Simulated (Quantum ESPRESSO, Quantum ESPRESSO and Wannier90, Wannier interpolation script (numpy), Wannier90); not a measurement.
# 2H CrTe2 monolayer: intrinsic Hall effects

Aim: the intrinsic anomalous Hall and Nernst conductivities of 2H CrTe2 monolayer, and how far they are converged.

Program: Quantum ESPRESSO and Wannier90. Level of theory: PBE, plane waves, spinors with spin–orbit coupling; Wannier interpolation. Results are calculated unless marked as measured.

### Step 1. Set-up

The cell holds 3 atoms: 1 Cr and 2 Te. Its edges and angles: a = 3.529 Å, b = 3.529 Å, c = 16.590 Å, α = 90.0°, β = 90.0°, γ = 120.0°. own sheet built from covalent radii, 13 A of vacuum; start for a relaxation. Vacuum lies along c.

 

### Step 2. Coarse relaxation

The built sheet is only a guess, so atoms and in-plane cell are relaxed first, cheaply: no spin–orbit coupling and a coarse mesh. The height of the cell is held.

relax.in

```
&control
  calculation = 'vc-relax', prefix = 'w', outdir = './tmp', pseudo_dir = './pseudo', forc_conv_thr = 2e-03, etot_conv_thr = 1e-5, nstep = 45
/
&system
  ibrav = 0, nat = 3, ntyp = 2
  ecutwfc = 85
  occupations = 'smearing', smearing = 'fd', degauss = 0.003675
  nspin = 2
  starting_magnetization(1) = 0.321
/
&electrons
  conv_thr = 1e-09, mixing_beta = 0.4, electron_maxstep = 100
/
&ions
/
&cell
  cell_dofree = '2Dxy', press_conv_thr = 2.0
/
CELL_PARAMETERS angstrom
 3.5289800000 0.0000000000 0.0000000000
 -1.7644900000 3.0561860000 0.0000000000
 0.0000000000 0.0000000000 16.5900000000
ATOMIC_SPECIES
 Cr 1.0 Cr.upf
 Te 1.0 Te.upf
ATOMIC_POSITIONS crystal
 Cr 0.0000000000 0.0000000000 0.5000000000
 Te 0.3333333300 0.6666666700 0.6081270800
 Te 0.3333333300 0.6666666700 0.3918729200
K_POINTS automatic
 5 5 1 0 0 0
```

Command:

```bash
> OMP_NUM_THREADS=1 mpirun -n 4 pw.x -nk 4 -in relax.in > relax.out
```

Log:

```text
[excerpt: banner, timings and solver notes left out]
Program PWSCF v.7.5 starts
     bravais-lattice index     =            0
     lattice parameter (alat)  =       6.6688  a.u.
     unit-cell volume          =    1207.4578 (a.u.)^3
     number of atoms/cell      =            3
     number of atomic types    =            2
     number of electrons       =        46.00
     number of Kohn-Sham states=           28
[...]
Called by *egterg:
     Called by h_psi:
                                        0.00s GPU  (    1263 calls)
     General routines
     Parallel routines
=------------------------------------------------------------------------------=
   JOB DONE.
=------------------------------------------------------------------------------=
=------------------------------------------------------------------------------=
   JOB DONE.
=------------------------------------------------------------------------------=
[key lines of the parts left out:]
!    total energy              =    -597.45899252 Ry
total magnetization       =     2.03 Bohr mag/cell
the Fermi energy is     1.3377 ev
convergence has been achieved in  17 iterations
```

Elapsed: 4.9 min, on 4 MPI ranks of Arm Neoverse V1, shared host; 20 min of CPU time.

Over 8 geometries the lattice constant goes from 3.529 to 3.660 Å and the thickness between the outer atoms from 3.59 to 3.41 Å; the total force ends at 0.0055 eV/Å.

### Step 3. Relaxation

A finer mesh and a tighter force limit finish the relaxation; a new start also renews the basis for the changed cell.

relax.in

```
&control
  calculation = 'vc-relax', prefix = 'w', outdir = './tmp', pseudo_dir = './pseudo', forc_conv_thr = 4e-04, etot_conv_thr = 1e-5, nstep = 45
/
&system
  ibrav = 0, nat = 3, ntyp = 2
  ecutwfc = 85
  occupations = 'smearing', smearing = 'fd', degauss = 0.003675
  nspin = 2
  starting_magnetization(1) = 0.321
/
&electrons
  conv_thr = 1e-09, mixing_beta = 0.4, electron_maxstep = 100
/
&ions
/
&cell
  cell_dofree = '2Dxy', press_conv_thr = 0.5
/
CELL_PARAMETERS angstrom
 3.6596097305 0.0000000000 0.0000000000
 -1.8298048652 3.1693149945 0.0000000000
 0.0000000000 0.0000000000 16.5900000000
ATOMIC_SPECIES
 Cr 1.0 Cr.upf
 Te 1.0 Te.upf
ATOMIC_POSITIONS crystal
 Cr 0.0000000000 0.0000000000 0.5000000000
 Te 0.3333333333 0.6666666667 0.6028388206
 Te 0.3333333333 0.6666666667 0.3971611794
K_POINTS automatic
 7 7 1 0 0 0
```

Log:

```text
[excerpt: banner, timings and solver notes left out]
[banner, memory and clock lines left out]
     bravais-lattice index     =            0
     lattice parameter (alat)  =       6.9157  a.u.
     unit-cell volume          =    1298.5036 (a.u.)^3
     number of atoms/cell      =            3
     number of atomic types    =            2
     number of electrons       =        46.00
[...]
0.00000327  -0.00000000   0.00000000            0.48       -0.00        0.00
  -0.00000000   0.00000327   0.00000000           -0.00        0.48        0.00
   0.00000000   0.00000000  -0.00000433            0.00        0.00       -0.64
     XML data file, charge density, pseudopotentials, collected wavefunctions
                                        0.00s GPU  (    1193 calls)
                                        0.00s GPU  (    1193 calls)
[key lines of the parts left out:]
!    total energy              =    -597.46043069 Ry
total magnetization       =     2.02 Bohr mag/cell
the Fermi energy is     1.2839 ev
convergence has been achieved in  16 iterations
```

Elapsed: 5.3 min, on 4 MPI ranks; 21 min of CPU time.

Over 6 geometries the lattice constant goes from 3.660 to 3.665 Å and the thickness between the outer atoms from 3.41 to 3.40 Å; the total force ends at 0.0031 eV/Å.

### Step 4. The state with spin–orbit coupling

Anomalous and spin Hall currents need spin–orbit coupling here, so the states are spinors from the start. The run fixes the density and the energy scale for the windows of the Wannier step. With the coupling on, the direction of the moments lowers the symmetry and decides which components may be finite.

Starting order: parallel moments, majority spin along (0.00, 0.00, 1.00).

scf.in

```
&control
  calculation = 'scf', prefix = 'w', outdir = './tmp', pseudo_dir = './pseudo'
/
&system
  ibrav = 0, nat = 3, ntyp = 2
  ecutwfc = 80
  occupations = 'smearing', smearing = 'mv', degauss = 0.009996
  nbnd = 59
  noncolin = .true., lspinorb = .true.
  starting_magnetization(1) = 0.321, angle1(1) = 0.0000, angle2(1) = 0.0000
/
&electrons
  conv_thr = 1e-09, mixing_beta = 0.2, mixing_mode = 'plain', electron_maxstep = 100
/
CELL_PARAMETERS angstrom
 3.66545526 0.00000000 0.00000000
 -1.83272763 3.17437737 0.00000000
 0.00000000 0.00000000 16.59000000
ATOMIC_SPECIES
 Cr 1.0 Cr.upf
 Te 1.0 Te.upf
ATOMIC_POSITIONS crystal
 Cr -0.00000000 -0.00000000 0.50000000
 Te 0.33333333 0.66666667 0.60252612
 Te 0.33333333 0.66666667 0.39747388
K_POINTS automatic
 7 7 1 0 0 0
```

Command:

```bash
> OMP_NUM_THREADS=1 mpirun -n 4 pw.x -nk 4 -in scf.in > scf.out
```

Log:

```text
[excerpt: banner, timings and solver notes left out]
[banner, memory and clock lines left out]
     bravais-lattice index     =            0
     lattice parameter (alat)  =       6.9267  a.u.
     unit-cell volume          =    1302.6552 (a.u.)^3
     number of atoms/cell      =            3
     number of atomic types    =            2
     number of electrons       =        46.00
     number of Kohn-Sham states=           59
     kinetic-energy cutoff     =      80.0000  Ry
     charge density cutoff     =     320.0000  Ry
     scf convergence threshold =      1.0E-09
     mixing beta               =       0.2000
     number of iterations used =            8  plain     mixing
     Exchange-correlation= PBE
                           (   1   4   3   4   0   0   0)
     Noncollinear calculation with spin-orbit
     celldm(1)=   6.926707  celldm(2)=   0.000000  celldm(3)=   0.000000
     celldm(4)=   0.000000  celldm(5)=   0.000000  celldm(6)=   0.000000
     crystal axes: (cart. coord. in units of alat)
               a(1) = (   1.000000   0.000000   0.000000 )
               a(2) = (  -0.500000   0.866025   0.000000 )
               a(3) = (   0.000000   0.000000   4.526041 )
     reciprocal axes: (cart. coord. in units 2 pi/alat)
               b(1) = (  1.000000  0.577350 -0.000000 )
               b(2) = (  0.000000  1.154701  0.000000 )
               b(3) = (  0.000000 -0.000000  0.220944 )
     PseudoPot. # 1 for Cr read from file:
     ./pseudo/Cr.upf
     Pseudo is Norm-conserving + core correction, Zval = 14.0
     Generated using ONCVPSP code by D. R. Hamann
     PseudoPot. # 2 for Te read from file:
     ./pseudo/Te.upf
     Pseudo is Norm-conserving + core correction, Zval = 16.0
     Generated using ONCVPSP code by D. R. Hamann
     atomic species   valence    mass     pseudopotential
     Cr               14.00     1.00000     Cr( 1.00)
     Te               16.00     1.00000     Te( 1.00)
     12 Sym. Ops. (no inversion) found
   Cartesian axes
     site n.     atom                  positions (alat units)
         1        Cr     tau(   1) = (   0.0000000   0.0000000   2.2630204  )
         2        Te     tau(   2) = (  -0.0000000   0.5773503   2.7270578  )
         3        Te     tau(   3) = (  -0.0000000   0.5773503   1.7989830  )
     number of k points=    12  Marzari-Vanderbilt smearing, width (Ry)=  0.0100
                       cart. coord. in units 2pi/alat
        k(    1) = (   0.0000000   0.0000000   0.0000000), wk =   0.0204082
[... cut ...]
   -34.4971 -34.4959 -34.4955 -34.4866 -10.4767 -10.3338  -9.5505  -9.3344
    -2.7292  -2.5164  -1.8942  -1.4783  -0.9956  -0.6812  -0.6238  -0.5322
    -0.0654   0.1138   0.2886   0.6146   0.8020   1.5673   1.9562   2.1550
     2.4405   3.3415   3.4683   3.5283   3.7467   4.2792   6.2549   6.3410
     6.9450   6.9825   7.5566
          k =-0.1429 0.4124 0.0000 ( 15751 PWs)   bands (ev):
   -71.1853 -68.5003 -43.0678 -42.5866 -42.3128 -40.1136 -39.8268 -39.5289
   -36.0166 -36.0158 -35.9862 -35.9855 -35.9698 -35.9674 -35.9613 -35.9563
   -34.5702 -34.5690 -34.5279 -34.5264 -34.5174 -34.5171 -34.5032 -34.5015
   -34.4970 -34.4944 -34.4939 -34.4854  -9.8347  -9.6704  -9.0062  -8.7909
    -3.0544  -2.8944  -2.2342  -2.1963  -1.8339  -1.7304  -0.8737  -0.7546
    -0.4000  -0.3793  -0.0726   0.2973   0.5701   0.9713   1.2941   2.3314
     2.5200   3.2810   3.4213   3.6227   3.7405   4.3341   5.7454   6.2145
     7.3846   7.5036   7.7522
          k =-0.1429 0.5774 0.0000 ( 15752 PWs)   bands (ev):
   -71.1852 -68.5001 -43.0692 -42.5865 -42.3143 -40.1151 -39.8268 -39.5306
   -36.0158 -36.0152 -35.9857 -35.9846 -35.9693 -35.9674 -35.9611 -35.9560
   -34.5694 -34.5676 -34.5279 -34.5267 -34.5162 -34.5160 -34.5026 -34.5018
   -34.4969 -34.4937 -34.4931 -34.4849  -9.4714  -9.2918  -8.7038  -8.4887
    -3.6507  -3.5712  -2.7267  -2.6699  -1.8107  -1.5245  -0.9376  -0.8401
    -0.6529  -0.5908   0.0577   0.0706   0.6080   0.6398   1.2720   2.3718
     2.7179   3.4121   3.5209   3.7282   3.8495   4.3993   4.8459   5.3142
     7.6265   7.7786   7.8497
          k =-0.2857 0.4949 0.0000 ( 15752 PWs)   bands (ev):
   -71.1851 -68.5001 -43.0695 -42.5865 -42.3147 -40.1155 -39.8268 -39.5310
   -36.0159 -36.0149 -35.9856 -35.9841 -35.9689 -35.9678 -35.9612 -35.9558
   -34.5691 -34.5669 -34.5273 -34.5266 -34.5162 -34.5160 -34.5026 -34.5022
   -34.4967 -34.4934 -34.4931 -34.4851  -9.3990  -9.2194  -8.6390  -8.4236
    -3.1149  -3.0831  -2.5667  -2.2587  -2.0119  -1.8097  -1.7367  -1.4182
    -1.3132  -1.2144  -0.0166   0.0678   0.5376   0.6266   1.4475   2.1709
     2.6067   3.4902   3.5160   3.5372   3.7688   4.4968   5.3518   5.8920
     6.3701   6.7280   8.2602
     the Fermi energy is     1.3417 ev
!    total energy              =    -597.24640405 Ry
     estimated scf accuracy    <          4.0E-10 Ry
     smearing contrib. (-TS)   =      -0.00077284 Ry
     internal energy E=F+TS    =    -597.24563121 Ry
     The total energy is F=E-TS. E is the sum of the following terms:
     one-electron contribution =   -1833.89367816 Ry
     hartree contribution      =     918.63994508 Ry
     xc contribution           =    -124.90390989 Ry
     ewald contribution        =     442.91201177 Ry
     total magnetization       =     0.00    -0.00     2.07 Bohr mag/cell
     absolute magnetization    =     3.38 Bohr mag/cell
     convergence has been achieved in  17 iterations
     XML data file, charge density, pseudopotentials, collected wavefunctions
                                        0.00s GPU  (     263 calls)
                                        0.00s GPU  (     263 calls)
```

The job ended after 3 min (4 MPI ranks; 12 min of CPU time).

Read from the output:

```yaml
fermi_energy: 1.342 eV
magnetization: 0, 0, 2.07 μB
absolute_magnetization: 3.38 μB
```

Spin moment in the sphere by atom:

| atom | x (μB) | y (μB) | z (μB) | size |
| --- | --- | --- | --- | --- |
| Cr1 | 0.00 | 0.00 | 2.50 | 2.50 |
| Te2 | 0.00 | 0.00 | -0.19 | 0.19 |
| Te3 | 0.00 | 0.00 | -0.19 | 0.19 |

The run ends ferromagnetic, in the typed pattern.

### Step 5. Reference path

A path that lies mostly off the mesh serves as the test of the interpolation.

bands.in

```
&control
  calculation = 'bands', prefix = 'w', outdir = './tmp', pseudo_dir = './pseudo', verbosity = 'low'
/
&system
  ibrav = 0, nat = 3, ntyp = 2
  ecutwfc = 80
  occupations = 'smearing', smearing = 'mv', degauss = 0.009996
  nbnd = 59
  noncolin = .true., lspinorb = .true.
  starting_magnetization(1) = 0.321, angle1(1) = 0.0000, angle2(1) = 0.0000
/
&electrons
  conv_thr = 1e-09, mixing_beta = 0.2, mixing_mode = 'plain', electron_maxstep = 100, diago_full_acc = .true.
/
CELL_PARAMETERS angstrom
 3.66545526 0.00000000 0.00000000
 -1.83272763 3.17437737 0.00000000
 0.00000000 0.00000000 16.59000000
ATOMIC_SPECIES
 Cr 1.0 Cr.upf
 Te 1.0 Te.upf
ATOMIC_POSITIONS crystal
 Cr -0.00000000 -0.00000000 0.50000000
 Te 0.33333333 0.66666667 0.60252612
 Te 0.33333333 0.66666667 0.39747388
K_POINTS crystal_b
4
 0.00000000 0.00000000 0.00000000 10
 0.50000000 0.00000000 0.00000000 10
 0.33333333 0.33333333 0.00000000 10
 0.00000000 0.00000000 0.00000000 10
```

Command:

```bash
> OMP_NUM_THREADS=1 mpirun -n 4 pw.x -nk 4 -in bands.in > bands.out
```

Log:

```text
[excerpt: banner, timings and solver notes left out]
[banner, memory and clock lines left out]
     bravais-lattice index     =            0
     lattice parameter (alat)  =       6.9267  a.u.
     unit-cell volume          =    1302.6552 (a.u.)^3
     number of atoms/cell      =            3
     number of atomic types    =            2
     number of electrons       =        46.00
     number of Kohn-Sham states=           59
     kinetic-energy cutoff     =      80.0000  Ry
     charge density cutoff     =     320.0000  Ry
     Exchange-correlation= PBE
[...]
-36.0207 -36.0188 -35.9900 -35.9890 -35.9722 -35.9675 -35.9625 -35.9575
   -34.5763 -34.5749 -34.5273 -34.5251 -34.5239 -34.5227 -34.5061 -34.5001
   -34.4978 -34.4974 -34.4971 -34.4880 -11.1130 -10.9871 -10.0962  -9.8791
    -3.3701  -3.1397  -0.8677  -0.7508  -0.0403  -0.0271  -0.0114   0.0883
     0.1796   0.6853   0.8639   1.1045   1.4044   2.7646   3.2521   3.4168
     3.7562   3.8367   4.1193   4.2237   4.2784   4.5939   5.3409   5.4594
     6.0936   6.1316   6.6571
     XML data file, pseudopotentials, collected wavefunctions
                                        0.00s GPU  (     530 calls)
                                        0.00s GPU  (     530 calls)
```

Wall time 3.9 min (4 MPI ranks); 16 min of CPU time.

### Step 6. Non-self-consistent run

This interface needs every point of a uniform mesh, without symmetry, and many empty states for the outer window.

nscf.in

```
&control
  calculation = 'nscf', prefix = 'w', outdir = './tmp', pseudo_dir = './pseudo', verbosity = 'low'
/
&system
  ibrav = 0, nat = 3, ntyp = 2
  ecutwfc = 80
  occupations = 'smearing', smearing = 'mv', degauss = 0.009996
  nbnd = 122
  noncolin = .true., lspinorb = .true.
  starting_magnetization(1) = 0.321, angle1(1) = 0.0000, angle2(1) = 0.0000
  nosym = .true., noinv = .true.
/
&electrons
  conv_thr = 1e-09, mixing_beta = 0.2, mixing_mode = 'plain', electron_maxstep = 100, diago_full_acc = .true.
/
CELL_PARAMETERS angstrom
 3.66545526 0.00000000 0.00000000
 -1.83272763 3.17437737 0.00000000
 0.00000000 0.00000000 16.59000000
ATOMIC_SPECIES
 Cr 1.0 Cr.upf
 Te 1.0 Te.upf
ATOMIC_POSITIONS crystal
 Cr -0.00000000 -0.00000000 0.50000000
 Te 0.33333333 0.66666667 0.60252612
 Te 0.33333333 0.66666667 0.39747388
K_POINTS crystal
16
 0.0000000000 0.0000000000 0.0000000000 0.06250000
 0.0000000000 0.2500000000 0.0000000000 0.06250000
 0.0000000000 0.5000000000 0.0000000000 0.06250000
 ... (the rest of the uniform mesh)
```

Command:

```bash
> OMP_NUM_THREADS=1 mpirun -n 4 pw.x -nk 4 -in nscf.in > nscf.out
```

Log:

```text
[excerpt: banner, timings and solver notes left out]
[banner, memory and clock lines left out]
     bravais-lattice index     =            0
     lattice parameter (alat)  =       6.9267  a.u.
     unit-cell volume          =    1302.6552 (a.u.)^3
     number of atoms/cell      =            3
     number of atomic types    =            2
     number of electrons       =        46.00
     number of Kohn-Sham states=          122
     kinetic-energy cutoff     =      80.0000  Ry
     charge density cutoff     =     320.0000  Ry
[...]
13.6002  13.6140  13.7025  13.7881  15.2453  15.3716  15.8227  15.8668
    16.6318  16.7060  16.8556  16.8583  16.9547  17.1202  17.2421  17.2623
    17.2635  17.3758  17.7930  17.9904  18.1054  18.1657  18.5745  18.6538
    19.7525  19.8290  20.0525  20.0550  20.2406  20.2793  20.3092  20.4046
    20.4708  20.5045
     the Fermi energy is     1.3610 ev
     (compare with:     1.3417 eV, computed in scf)
     XML data file, pseudopotentials, collected wavefunctions
                                        0.00s GPU  (     216 calls)
                                        0.00s GPU  (     216 calls)
```

Elapsed: 6.1 min, on 4 MPI ranks.

### Step 7. The interface to Wannier90

Overlaps between neighbouring points give spreads and the position operator; the spin matrices serve the spin current.

pw2wan.in

```
&inputpp
  outdir = './tmp', prefix = 'w', seedname = 'w'
  write_mmn = .true., write_amn = .true., write_spn = .true., spn_formatted = .true.
/
```

Command:

```bash
> OMP_NUM_THREADS=1 mpirun -n 4 pw2wannier90.x -in pw2wan.in > pw2wannier90.out
```

Log:

```text
[excerpt: banner, timings and solver notes left out]
[banner, memory and clock lines left out]
     Reading nscf_save data
     ./tmp/w.save/
     IMPORTANT: XC functional enforced from input :
     Exchange-correlation= PBE
                           (   1   4   3   4   0   0   0)
     Any further DFT definition will be discarded
     Please, verify this is what you really want
     Reading collected, re-writing distributed wavefunctions
      Spin CASE ( non-collinear )
  Wannier mode is: standalone
  -----------------
  *** Reading nnkp
  -----------------
[...]
0.000000    0.000000    2.263020  2  1  1    1.000000
[... cut ...]
  *** Compute  A projections
  Number of local k points =       16
  AMN calculated
  ---------------
  *** Compute  M
  ---------------
  Number of local k points =       16
  MMN calculated
  ------------------
  *** Compute  Spin
  ------------------
  Number of local k points =       16
  SPIN calculated
  *** Orbital terms are not computed
  *** SHC terms are not computed
  ----------------
  *** Write bands
  ----------------
  *** Plot info is not printed
  *** Parity info is not printed
  ------------
  *** Stop pp
  ------------
     Internal routines:
     Internal routines:
```

The job ended after 44 s (4 MPI ranks).

(Part 1 of 3 ends here.)

[Logs and program files are shortened in this print: banners, set-up blocks, solver, clock and traceback lines can be left out without a mark of their own.]

[Logs are printed without paths, hosts, clocks, repeated set-up lines and the standing remarks that a program may print on its own settings, such as how far it seeks lower states.]

[Hosts, paths, dates, database ids (printed as entryN), source tags and the programs' standing remarks are cut or masked in the printed files.]

[Where a cell is said to come from a database of computed structures, the database is the Materials Project.]

[Lattice constants of own cells that a recipe calls measured were typed without a cited source.]
